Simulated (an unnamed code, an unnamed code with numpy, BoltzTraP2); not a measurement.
## KScS2 (invented, chalcopyrite type): Seebeck coefficient, 300 K against p-type doping, fitted and tested on a withheld row

System: KScS2 (invented, chalcopyrite type), 2 K, 2 Sc and 4 S in the cell, space group I-42d. Cell as run: a = 6.795, b = 6.795, c = 6.795 Å, angles 117.6, 117.6, 94.2°, 8 atoms. From the study “Carriers in KScS2 (invented, chalcopyrite type)”.

Method: DFT PBEsol, scalar-relativistic, plane waves, PAW (unnamed code). Settings shared by all rows: cutoff 420 eV. At 300 K and 1e18 cm⁻³ the electrons give a Lorenz number of 2.20e-8 V²/K², against 1.86e-8 for one parabolic band: non-parabolic or further bands raise it, and so does an edge that the interpolation resolves poorly, so the value is rough. Semilocal functionals usually give gaps that are too small, and light masses that are too light along with them. The structure was built on a prototype and is not known to exist; its stability against other structures was not tested.

Boltzmann transport in rigid bands with a constant relaxation time, without phonon drag. Mean of the diagonal.

Computed values, one withheld:

```tsv
p-type doping (cm⁻³)	Seebeck coefficient, 300 K (μV/K)
1.000e17	900.6
1.000e18	702.2
3.000e18	607.6
1.000e19	?
3.000e19	409.7
1.000e20	307.4
3.000e20	217.1
1.000e21	128.0
```

**Question.** Fit the rows given and predict the Seebeck coefficient, 300 K at p-type doping = 1.000e19 cm⁻³.

**Law.** For a non-degenerate semiconductor the Seebeck coefficient moves by (k/e) ln 10 = 198 μV/K for each decade of carriers, a straight line in log10 n. Only rows with |S| over 200 μV/K (a picked bound, near the onset of degeneracy) and past any maximum of |S| are used. In symbols, S = c0 + c1 log10 n, with Seebeck coefficient, 300 K in μV/K.

**Fit.** Least squares on 6 rows: the means are 18.9052 for log10 n and 524.1 for the value; the sums about the means are Sxx = 8.62863 and Sxy = -1699.48. So c1 = Sxy/Sxx = -196.958 and c0 = 524.1 − c1 × 18.9052 = 4247.63.

```tsv
p-type doping (cm⁻³)	log10 n	computed	fit	computed − fit
1.000e17	17	900.6	899.34	1.26
1.000e18	18	702.2	702.39	-0.19
3.000e18	18.477	607.6	608.44	-0.84
3.000e19	19.477	409.7	411.48	-1.78
1.000e20	20	307.4	308.47	-1.07
3.000e20	20.477	217.1	214.52	2.58
```

The slope is -197 μV/K a decade, 99 % of the non-degenerate 198.

**Prediction.** At p-type doping = 1.000e19 cm⁻³, log10 n = 19, so the law predicts 505.43 μV/K. The computed value is 504.0 μV/K, 1.43 below the prediction (0.3 % of it). The row lies between fitted rows, so this is an interpolation. The miss is about equal to the rms residual of the fit, 1.49.

Wall times in the study that this comes from, which may hold more runs than are used here (unnamed code, PBEsol, KScS2, 8 atoms, cutoff 420 eV), all on 4 threads of Arm Neoverse V2, shared host:

| run | k-mesh | dense mesh | runs | wall time |
| --- | --- | --- | --- | --- |
| SCF | 4×4×4 | – | 1 | 2.6 s |
| cell relaxation | 4×4×4 | – | 1 | 29 s |
| cell relaxation | 6×6×6 | – | 2 | 16 to 27 s each |
| SCF, dense-mesh levels and bands, from a saved state | 6×6×6 | 10×10×10 | 1 | 31 s |
| SCF and states at listed k-points, from a saved state | 6×6×6 | – | 3 | 12 to 46 s each |

[Launcher and loader lines and one remark on files are left out of these logs.]

[Logs are printed without paths, hosts, clocks, repeated set-up lines and the standing remarks that a program may print on its own settings, such as how far it seeks lower states.]

[Hosts, paths, dates, database ids (printed as entryN), source tags and the programs' standing remarks are cut or masked in the printed files.]
